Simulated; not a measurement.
# NbB2/SiC/Mg: conductance against the thickness of the layer, part 2 of 6

How fast does the current through NbB2/SiC/Mg fall with each added layer? The lower electrode is NbB2 AlB2(0001), the upper one Mg hcp(0001); the barrier is SiC wurtzite(0001) (whole bilayers). In the first transport cell, after relaxation, the nearest pair of electrode and barrier is Nb–C at 2.17 Å, along the normal, at the lower face and Mg–Si at 2.92 Å, at a slant, at the upper one. All share a net of side 3.09 Å, which strains the lower electrode by -0.6 %, the upper one by -3.1 % and the barrier by +0.0 %, against typed lattice constants near PBE's. The first steps treat the bulk electrodes alone.

PBE DFT, plane waves, PAW files (the session's first sound run).

So far: Set-up; Layer spacing of the electrode, 3 atoms, electrode NbB2 AlB2(0001).

**3. Layer spacing of the electrode, 2 atoms, electrode Mg hcp(0001)**

System of this step: Mg. It takes space group P6_3/mmc (No. 194, hexagonal). Conventional cell: a = 3.090 Å, b = 3.090 Å, c = 5.304 Å, α = 90.00°, β = 90.00°, γ = 120.00°. Mg has 12 Mg at 3.09 to 3.20 Å nearest.

The electrode is held to the junction's net and relaxed along the normal; its spacing is used for the ideal lead layers.

Contents of input.yaml:

```yaml
crystal:
  lattice:
    - [3.09, 0.0, 0.0]
    - [-1.545, 2.6760184977, 0.0]
    - [0.0, 0.0, 5.3038871473]
  atoms:
    - { symbol: Mg, position: [0.0, 0.0, 0.0] }
    - { symbol: Mg, position: [0.3333333333, 0.6666666667, 0.5] }
kpoints:
  mp_grid: { grid: [12, 12, 6] }
scf:
  occupations: { method: fermi_dirac, width: 0.1 }
  max_iter: 150
hamiltonian:
  xc: pbe
relax:
  f_tol: 0.01
  max_steps: 40
  cell: { fix: [a, b, angles] }
```

On the command line:

```console
> dft run input.yaml --threads 4 --pin off --max-ram 10240MiB --backend cpu --events-out ev --progress --plain --runs-dir out
```

Numbers of over 12 decimals in the logs are rounded to 6 here.

The log of the run:

```text
[...]
Crystal: 2 atoms, lattice volume = 43.857 Å³
Basis set: ecut = 420 eV, 845 PW (Γ), exchange–correlation on 48×48×72 points (8 copies of the dense FFT grid, shifted against one another)
Bands: 14, of which v1, the nominal top of the filled ones, is band 10 counted from 1 (9 counted from 0)
Symmetry: 24 space group operations
[...]
k-points: 76 of 864
[...]
SCF iter   1: F=—  HF=-3847.584618 eV  |F-HF|=—  |Δ(HF+E_count)|=         —  Δρ=7.47e-4  dr2=2.70e-4  ethr=1.77e-3  ⟨swp⟩=5.1  Hψ=5346  notcnv=0
[...]
SCF iter   6: F=-3847.584344 eV  HF=-3847.584344 eV  |F-HF|=3.05e-9  |Δ(HF+E_count)|=   1.30e-7  Δρ=3.88e-6  dr2=5.87e-9  ethr=5.00e-10  ⟨swp⟩=4.0  Hψ=3082  notcnv=0
SCF 1 converged in 6 iterations: F = -3847.584344 eV  dr2 = 5.87e-9
[...]
relax step   1: F+E_penalty+E_count = -3847.58434396 eV  Δ(F+E_penalty+E_count) = +0.000e0 eV  max|allowed force component| = 8.327e-17 eV/Å  Δτ_max = 0.0000 Å  P = +2.037 GPa  Ω = 43.857 Å³  fix = [a, b, alpha, beta, gamma]  reactions: a +3.398, b +3.398 GPa  (6 SCF iters, dr2 threshold 1.00e-7 eV, accepted)
Crystal: 2 atoms, lattice volume = 43.570 Å³
[...]
SCF iter   3: F=-3847.585316 eV  HF=-3847.585316 eV  |F-HF|=8.34e-8  |Δ(HF+E_count)|=   3.30e-6  Δρ=1.86e-5  dr2=1.61e-7  ethr=1.00e-9  ⟨swp⟩=4.0  Hψ=4141  notcnv=0
SCF 2 converged in 3 iterations: F = -3847.585316 eV  dr2 = 1.61e-7
relax step   2: F+E_penalty+E_count = -3847.58531606 eV  Δ(F+E_penalty+E_count) = -9.721e-4 eV  max|allowed force component| = 1.168e-16 eV/Å  Δτ_max = 0.0000 Å  P = +2.276 GPa  Ω = 43.570 Å³  energy of the carried Pulay correction = +6.227e-6 eV  fix = [a, b, alpha, beta, gamma]  reactions: a +3.605, b +3.605 GPa  (3 SCF iters, dr2 threshold 2.00e-7 eV, accepted)
Crystal: 2 atoms, lattice volume = 43.207 Å³
[...]
SCF iter   3: F=-3847.585665 eV  HF=-3847.585665 eV  |F-HF|=9.62e-10  |Δ(HF+E_count)|=   2.71e-6  Δρ=3.68e-6  dr2=4.90e-9  ethr=1.00e-9  ⟨swp⟩=4.0  Hψ=4141  notcnv=0
SCF 3 converged in 3 iterations: F = -3847.585665 eV  dr2 = 4.90e-9
relax step   3: F+E_penalty+E_count = -3847.58566509 eV  Δ(F+E_penalty+E_count) = -3.490e-4 eV  max|allowed force component| = 7.517e-17 eV/Å  Δτ_max = 0.0000 Å  P = +2.596 GPa  Ω = 43.207 Å³  energy of the carried Pulay correction = +1.416e-5 eV  fix = [a, b, alpha, beta, gamma]  reactions: a +3.842, b +3.842 GPa  (3 SCF iters, dr2 threshold 2.00e-7 eV, accepted)
[...]
relax step   4: F+E_penalty+E_count = -3847.58568570 eV  Δ(F+E_penalty+E_count) = -2.061e-5 eV  max|allowed force component| = 1.041e-16 eV/Å  Δτ_max = 0.0000 Å  P = +2.525 GPa  Ω = 43.285 Å³  energy of the carried Pulay correction = +1.245e-5 eV  fix = [a, b, alpha, beta, gamma]  reactions: a +3.794, b +3.794 GPa  (3 SCF iters, dr2 threshold 2.74e-8 eV, accepted)
[...]
SCF iter   4: F=-3847.585673 eV  HF=-3847.585673 eV  |F-HF|=1.91e-11  |Δ(HF+E_count)|=  1.23e-10  Δρ=2.78e-7  dr2=5.21e-12  ethr=1.00e-12  ⟨swp⟩=5.0  Hψ=3892  notcnv=0
SCF 5 converged in 4 iterations: F = -3847.585673 eV  dr2 = 5.21e-12
relax step   5: F+E_penalty+E_count = -3847.58567259 eV  Δ(F+E_penalty+E_count) = +1.311e-5 eV  max|allowed force component| = 1.041e-16 eV/Å  Δτ_max = 0.0000 Å  P = +2.525 GPa  Ω = 43.285 Å³  fix = [a, b, alpha, beta, gamma]  reactions: a +3.794, b +3.794 GPa  stress off target by 1.16e-2 GPa on what of the cell is left free  SCF on the basis re-selected at this cell (its energy is not comparable with the rows above)  (4 SCF iters)
basis re-selected at this cell: Δ(F+E_penalty+E_count) = +1.311e-5 eV, ΔP = +0.000 GPa vs the last step (what re-selecting the basis moved, of the pressure what is left beyond the Pulay correction that the steps carried, after the strain that the cell walked since its last selection, with what the two solves' SCF thresholds leave and, on support functions, any second-order correction that the steps lacked; it is no m [...]
SCF converged after 4 iterations
Free energy (F): -3847.585673 eV
[...]
Internal energy: -3847.555843 eV  (E = F + TS)
E sigma→0 (E₀):  -3847.570758 eV
Entropy (-TS):   -0.029829 eV (-14.915 meV/atom)
Fermi energy:    6.150467 eV
[...]
--- Stress (GPa, compression-positive) ---
        3.793949      -0.000000      -0.000000
       -0.000000       3.793949       0.000000
       -0.000000       0.000000      -0.011588
  P = ⅓ Tr σ = 2.5254 GPa (25.254 kbar)
--- Relaxed structure (4 steps of the walk, 4 accepted, 1 SCFs on fresh bases) ---
[...]
cell:  # Å, volume = 43.2851 Å³
    - [3.090000, 0, 0]
    - [-1.545000, 2.676018, 0]
    - [0, 0, 5.234689]
  atoms:
    - { symbol: Mg, position: [9.25185853962002e-18, -5.088522196306338e-17, 0] }
    - { symbol: Mg, position: [0.333333, 0.666667, 0.500000] }
```

The job ended after 2.1 s (4 threads of Arm Neoverse V2, shared host; peak memory 0.32 GiB).

Step by step:

| step | energy less that of the first step (eV) | largest force component (eV/Å) | pressure (GPa) | volume (Å³) |
| --- | --- | --- | --- | --- |
| 1 | 0.0000 | 0.0000 | 2.04 | 43.86 |
| 2 | -0.0010 | 0.0000 | 2.28 | 43.57 |
| 3 | -0.0013 | 0.0000 | 2.60 | 43.21 |
| 4 | -0.0013 | 0.0000 | 2.53 | 43.29 |
| 5* | -0.0013 | 0.0000 | 2.53 | 43.29 |

Relaxation steps marked * repeat the geometry before them on a plane-wave basis chosen anew for their cell, so energy and pressure can jump there.

The run keeps the 24 symmetry operations that it works with, so distortions that break them were not tested.

| conventional cell, symmetrised | before | after | change |
| --- | --- | --- | --- |
| a (Å) | 3.090 | 3.090 | +0.0 % |
| b (Å) | 3.090 | 3.090 | +0.0 % |
| c (Å) | 5.304 | 5.235 | -1.3 % |
| volume (Å³/atom) | 21.93 | 21.64 | -1.3 % |

Final coordinates:

```xyz
2
Lattice="3.0900 0.0000 0.0000 -1.5450 2.6760 0.0000 0.0000 0.0000 5.2347" Properties=species:S:1:pos:R:3 pbc="T T T"
Mg    0.0000    0.0000    0.0000
Mg    0.0000    1.7840    2.6173
```

Numbers from this step:

* free energy: -3847.5857 eV
* Fermi energy: 6.150 eV
* pressure: 2.525 GPa

The cell shrank by 1.3 % in volume.

**4. Relaxing the interfaces**

System of this step: NbB2/SiC/Mg. The cell holds 18 atoms: 4 B, 2 Nb, 4 C, 4 Si and 4 Mg. Its edges and angles: a = 3.090 Å, b = 3.090 Å, c = 41.487 Å, α = 90.0°, β = 90.0°, γ = 120.0°. Vacuum lies along c.

The starting distances are typed guesses, too rough for a quantity that is exponential in distance. A short slab in vacuum serves: only the barrier and the layers next to it are taken over, and later cells can add or drop layers in the barrier's middle. The dipole correction removes the field that unlike faces would set up across the vacuum.

Contents of input.yaml:

```yaml
crystal:
  lattice:
    - [3.09, 0.0, 0.0]
    - [-1.545, 2.6760184977, 0.0]
    - [0.0, 0.0, 41.4867776446]
  atoms:
    - { symbol: B, position: [0.33333333, 0.66666667, 0.1928325229] }
    - { symbol: B, position: [0.66666667, 0.33333333, 0.1928325229] }
    - { symbol: Nb, position: [0.0, 0.0, 0.2330253931] }
    - { symbol: B, position: [0.33333333, 0.66666667, 0.2732182633] }
    - { symbol: B, position: [0.66666667, 0.33333333, 0.2732182633] }
    - { symbol: Nb, position: [0.0, 0.0, 0.3134111335] }
    - { symbol: C, position: [0.0, 0.0, 0.3724660936] }
    - { symbol: Si, position: [0.33333333, 0.66666667, 0.3874976298] }
    - { symbol: C, position: [0.33333333, 0.66666667, 0.4335698993] }
    - { symbol: Si, position: [0.0, 0.0, 0.4486014355] }
    - { symbol: C, position: [0.0, 0.0, 0.494673705] }
    - { symbol: Si, position: [0.33333333, 0.66666667, 0.5097052412] }
    - { symbol: C, position: [0.33333333, 0.66666667, 0.5557775107] }
    - { symbol: Si, position: [0.0, 0.0, 0.5708090469] }
    - { symbol: Mg, position: [0.33333333, 0.66666667, 0.6153996134] }
    - { symbol: Mg, position: [0.0, 0.0, 0.6793222346] }
    - { symbol: Mg, position: [0.33333333, 0.66666667, 0.7432448559] }
    - { symbol: Mg, position: [0.0, 0.0, 0.8071674771] }
kpoints:
  mp_grid: { grid: [8, 8, 1] }
scf:
  occupations: { method: fermi_dirac, width: 0.1 }
  max_iter: 150
hamiltonian:
  xc: pbe
efield:
  axis: 3
  dipole_correction: true
relax:
  f_tol: 0.04
  max_steps: 60
output:
  forces: true
```

The log of the run:

```text
[...]
Crystal: 18 atoms, lattice volume = 343.050 Å³
Basis set: ecut = 420 eV, 6667 PW (Γ), exchange–correlation on 48×48×576 points (8 copies of the dense FFT grid, shifted against one another)
Bands: 73, of which v1, the nominal top of the filled ones, is band 55 counted from 1 (54 counted from 0)
Symmetry: 6 space group operations
[...]
k-points: 10 of 64 (time reversal used)
[...]
SCF iter   1: F=—  HF=-20972.252331 eV  |F-HF|=—  |Δ(HF+E_count)|=         —  Δρ=5.18e-3  dr2=2.83e0  ethr=1.77e-3  p=0.111 e·Å  D=5.85e-2 V/Å  ΔV_dip=-2.43 eV  dr2_dipole=1.64e-1  V_vac-E_F(+/−)=3.63/6.05 eV  ⟨swp⟩=15.3  Hψ=5008  notcnv=0  defer=21
efield: sawtooth ramp at fractional position 0.9500 (placed from the atoms, in the widest stretch of the axis that holds none; the zero of the levels goes with the place), width 0.1000; the density the first Hamiltonian is built on has a dipole p = 0.111 e·Å; the dipole correction subtracts the counter field D = 5.85e-2 V/Å, which shifts the + side's vacuum level by -2.43 eV against the − side's; the planar-averaged density in the ramp window peaks in size at 5.1e-5 e/Å³
[...]
SCF iter   2: F=—  HF=-20972.161943 eV  |F-HF|=—  |Δ(HF+E_count)|=   9.04e-2  Δρ=3.31e-3  dr2=9.78e-1  ethr=1.77e-3  p=0.108 e·Å  D=5.69e-2 V/Å  ΔV_dip=-2.36 eV  dr2_dipole=1.61e-3  V_vac-E_F(+/−)=3.87/6.23 eV  ⟨swp⟩=3.5  Hψ=1032  notcnv=0  defer=37
[...]
SCF iter   7: F=-20972.117561 eV  HF=-20972.117576 eV  |F-HF|=1.53e-5  |Δ(HF+E_count)|=   2.20e-6  Δρ=2.13e-5  dr2=1.43e-5  ethr=3.64e-8  p=0.114 e·Å  D=6.02e-2 V/Å  ΔV_dip=-2.50 eV  dr2_dipole=2.92e-6  V_vac-E_F(+/−)=3.73/6.23 eV  ⟨swp⟩=5.1  Hψ=2349  notcnv=0
WARN: efield: at this solve's end the planar-averaged density reaches 1.31e-5 e/Å³ inside the ramp window [0.9259, 0.0741] (bound 1e-5 e/Å³); the window's nearer edge stands 4.93 Å from this solve's nearest atom along the axis. Its work functions, free energy, forces, stress, dipole, levels and responses can be off, and this figure does not tell by how much. A short vacuum, a low `basis.ecutwfc` or `basis.ecutrho_ratio` and negative occupations (`scf.occupations.method`) can put density there. See the manual's quickstart, § The vacuum guard
SCF 1 converged in 7 iterations: F = -20972.117561 eV  dr2 = 1.43e-5
[...]
relax step   1: F+E_penalty+E_count = -20972.11756070 eV  Δ(F+E_penalty+E_count) = +0.000e0 eV  max|allowed force component| = 1.775e0 eV/Å  Δτ_max = 0.0000 Å  (7 SCF iters, dr2 threshold 4.00e-5 eV, accepted)
[...]
SCF iter   1: F=—  HF=-20973.251069 eV  |F-HF|=—  |Δ(HF+E_count)|=         —  Δρ=1.97e-2  dr2=4.16e0  ethr=3.10e-3  p=0.114 e·Å  D=6.02e-2 V/Å  ΔV_dip=-2.50 eV  dr2_dipole=8.77e-2  V_vac-E_F(+/−)=3.73/6.23 eV  ⟨swp⟩=5.8  Hψ=2416  notcnv=0  defer=29
efield: sawtooth ramp at fractional position 0.9500 (handed on by an earlier solve), width 0.1000; the density the first Hamiltonian is built on has a dipole p = 0.114 e·Å; the dipole correction subtracts the counter field D = 6.02e-2 V/Å, which shifts the + side's vacuum level by -2.50 eV against the − side's; the planar-averaged density in the ramp window peaks in size at 1.4e-5 e/Å³
[...]
SCF iter   2: F=—  HF=-20972.951191 eV  |F-HF|=—  |Δ(HF+E_count)|=   3.00e-1  Δρ=1.07e-2  dr2=1.14e0  ethr=3.10e-3  p=0.104 e·Å  D=5.49e-2 V/Å  ΔV_dip=-2.28 eV  dr2_dipole=1.88e-1  V_vac-E_F(+/−)=3.71/5.99 eV  ⟨swp⟩=3.2  Hψ=1360  notcnv=0  defer=44
[...]
SCF iter   6: F=-20972.709207 eV  HF=-20972.709287 eV  |F-HF|=8.06e-5  |Δ(HF+E_count)|=   3.32e-5  Δρ=9.45e-5  dr2=7.35e-5  ethr=9.09e-8  p=0.116 e·Å  D=6.10e-2 V/Å  ΔV_dip=-2.53 eV  dr2_dipole=2.36e-5  V_vac-E_F(+/−)=3.70/6.23 eV  ⟨swp⟩=4.1  Hψ=3054  notcnv=0
[...]
SCF 2 converged in 6 iterations: F = -20972.709207 eV  dr2 = 7.35e-5
relax step   2: F+E_penalty+E_count = -20972.70920658 eV  Δ(F+E_penalty+E_count) = -5.916e-1 eV  max|allowed force component| = 1.173e0 eV/Å  Δτ_max = 0.1940 Å  (6 SCF iters, dr2 threshold 1.00e-4 eV, accepted)
[...]
SCF iter   6: F=-20972.877582 eV  HF=-20972.877616 eV  |F-HF|=3.44e-5  |Δ(HF+E_count)|=   1.68e-5  Δρ=3.22e-5  dr2=2.54e-5  ethr=7.82e-8  p=0.113 e·Å  D=5.95e-2 V/Å  ΔV_dip=-2.47 eV  dr2_dipole=1.22e-5  V_vac-E_F(+/−)=3.69/6.16 eV  ⟨swp⟩=3.7  Hψ=2874  notcnv=0
[...]
SCF 3 converged in 6 iterations: F = -20972.877582 eV  dr2 = 2.54e-5
[...]
relax step   3: F+E_penalty+E_count = -20972.87758179 eV  Δ(F+E_penalty+E_count) = -1.684e-1 eV  max|allowed force component| = 1.939e-1 eV/Å  Δτ_max = 0.1450 Å  (6 SCF iters, dr2 threshold 8.60e-5 eV, accepted)
[...]
relax step   4: F+E_penalty+E_count = -20972.88508629 eV  Δ(F+E_penalty+E_count) = -7.505e-3 eV  max|allowed force component| = 8.138e-2 eV/Å  Δτ_max = 0.0663 Å  (6 SCF iters, dr2 threshold 2.35e-6 eV, accepted)
SCF iter   1: F=—  HF=-20972.886499 eV  |F-HF|=—  |Δ(HF+E_count)|=         —  Δρ=3.79e-4  dr2=3.60e-3  ethr=1.97e-5  p=0.113 e·Å  D=5.99e-2 V/Å  ΔV_dip=-2.48 eV  dr2_dipole=3.58e-6  V_vac-E_F(+/−)=3.69/6.17 eV  ⟨swp⟩=3.9  Hψ=1566  notcnv=0  defer=39
[...]
SCF iter   6: F=-20972.886378 eV  HF=-20972.886378 eV  |F-HF|=3.18e-8  |Δ(HF+E_count)|=   2.48e-7  Δρ=2.64e-6  dr2=5.80e-8  ethr=9.09e-11  p=0.114 e·Å  D=6.00e-2 V/Å  ΔV_dip=-2.49 eV  dr2_dipole=1.99e-8  V_vac-E_F(+/−)=3.69/6.17 eV  ⟨swp⟩=4.6  Hψ=3164  notcnv=0
[...]
SCF 5 converged in 6 iterations: F = -20972.886378 eV  dr2 = 5.80e-8
relax step   5: F+E_penalty+E_count = -20972.88637822 eV  Δ(F+E_penalty+E_count) = -1.292e-3 eV  max|allowed force component| = 7.195e-3 eV/Å  Δτ_max = 0.0163 Å  (6 SCF iters, accepted)
SCF converged after 6 iterations
Free energy (F): -20972.886378 eV
[...]
Internal energy: -20972.739645 eV  (E = F + TS)
E sigma→0 (E₀):  -20972.813012 eV
Entropy (-TS):   -0.146733 eV (-8.152 meV/atom)
Fermi energy:    5.234536 eV
Dipole field:    D = 0.059809 V/Å  (p = 0.113386 e·Å, saw-weighted, corrected)
Work function:   Φ+ = 3.6881 eV   Φ− = 6.1697 eV
Levels:          The Fermi level and band energies are counted from a zero that moves with the ramp; work functions are not
Vacuum region:   at the solve's end the planar-averaged density reaches 2.20e-5 e/Å³ inside the ramp window [0.9259, 0.0741] (bound 1e-5 e/Å³)
[...]
--- Forces (eV/Å), atoms counted from 1 ---
  atom   1  B      0.00000000    -0.00000000    -0.00038427
  atom   2  B      0.00000000     0.00000000     0.00038367
  atom   3  Nb     0.00000000    -0.00000000    -0.00201270
  atom   4  B      0.00000000    -0.00000000    -0.00056698
  atom   5  B      0.00000000     0.00000000    -0.00107517
  atom   6  Nb     0.00000000    -0.00000000     0.00086298
  atom   7  C      0.00000000    -0.00000000     0.00396080
  atom   8  Si    -0.00000000     0.00000000    -0.00498062
  atom   9  C      0.00000000     0.00000000     0.00031624
  atom  10  Si     0.00000000    -0.00000000    -0.00058642
  atom  11  C      0.00000000    -0.00000000     0.00395028
  atom  12  Si     0.00000000     0.00000000    -0.00285328
  atom  13  C      0.00000000     0.00000000     0.00718609
  atom  14  Si     0.00000000    -0.00000000    -0.00647455
  atom  15  Mg     0.00000000     0.00000000     0.00060759
  atom  16  Mg     0.00000000     0.00000000     0.00280173
  atom  17  Mg    -0.00000000    -0.00000000    -0.00012061
  atom  18  Mg     0.00000000     0.00000000    -0.00116813
  max |Σ_I F_I| component: 1.53e-4 eV/Å
--- Relaxed structure (5 steps of the walk, 5 accepted, 0 SCFs on fresh bases) ---
  F+E_penalty+E_count = -20972.88637822 eV   max|allowed force component| = 7.195e-3 eV/Å
  atoms:
    - { symbol: B, position: [0.333333, 0.666667, 0.196953] }
    - { symbol: B, position: [0.666667, 0.333333, 0.196978] }
    - { symbol: Nb, position: [-5.616880082512159e-17, 1.9874362520984954e-17, 0.236227] }
    - { symbol: B, position: [0.333333, 0.666667, 0.276735] }
    - { symbol: B, position: [0.666667, 0.333333, 0.276683] }
    - { symbol: Nb, position: [-5.825949202868894e-17, 1.9874362520984954e-17, 0.315398] }
    - { symbol: C, position: [-6.986938379629322e-17, 1.9874362520984954e-17, 0.367708] }
    - { symbol: Si, position: [0.333333, 0.666667, 0.381636] }
    - { symbol: C, position: [0.333333, 0.666667, 0.428520] }
    - { symbol: Si, position: [-7.135022530142278e-17, 1.9874362520984954e-17, 0.442983] }
    - { symbol: C, position: [-7.046297505341122e-17, 1.987436252098495e-17, 0.489570] }
    - { symbol: Si, position: [0.333333, 0.666667, 0.504113] }
    - { symbol: C, position: [0.333333, 0.666667, 0.550757] }
    - { symbol: Si, position: [-6.995285195552279e-17, 1.987436252098494e-17, 0.566002] }
    - { symbol: Mg, position: [0.333333, 0.666667, 0.621656] }
    - { symbol: Mg, position: [-5.185771152958238e-17, 1.9874362520984964e-17, 0.685028] }
    - { symbol: Mg, position: [0.333333, 0.666667, 0.747874] }
    - { symbol: Mg, position: [-5.3443078217651355e-17, 1.9874362520984954e-17, 0.811953] }
```

Wall time 24 s (4 threads); peak memory 0.93 GiB; 91 s of CPU time.

Relaxation path:

| step | energy less that of the first step (eV) | largest force component (eV/Å) |
| --- | --- | --- |
| 1 | 0.0000 | 1.7755 |
| 2 | -0.5916 | 1.1731 |
| 3 | -0.7600 | 0.1939 |
| 4 | -0.7675 | 0.0814 |
| 5 | -0.7688 | 0.0072 |

The run keeps the 6 symmetry operations that it works with, so distortions that break them were not tested.

The atoms that moved most (Å):

| atom | dx | dy | dz | length |
| --- | --- | --- | --- | --- |
| Mg15 | 0.000 | 0.000 | 0.260 | 0.260 |
| Si8 | 0.000 | 0.000 | -0.243 | 0.243 |
| Mg16 | 0.000 | 0.000 | 0.237 | 0.237 |
| Si10 | 0.000 | 0.000 | -0.233 | 0.233 |
| Si12 | 0.000 | 0.000 | -0.232 | 0.232 |
| C11 | 0.000 | 0.000 | -0.212 | 0.212 |
| C9 | 0.000 | 0.000 | -0.210 | 0.210 |
| C13 | 0.000 | 0.000 | -0.208 | 0.208 |

Numbers from this step:

- free energy: -20972.8864 eV
- Fermi energy: 5.235 eV

The largest force component on a free atom ends at 0.0072 eV/Å. At one or more of this run's solves the program warned of density in the dipole ramp over its bound, where dipole, forces and levels can be off.

(Part 2 of 6 ends here.)

[Logs are printed without paths, hosts, clocks, repeated set-up lines and the standing remarks that a program may print on its own settings, such as how far it seeks lower states.]

[Hosts, paths, dates, database ids (printed as entryN), source tags and the programs' standing remarks are cut or masked in the printed files.]
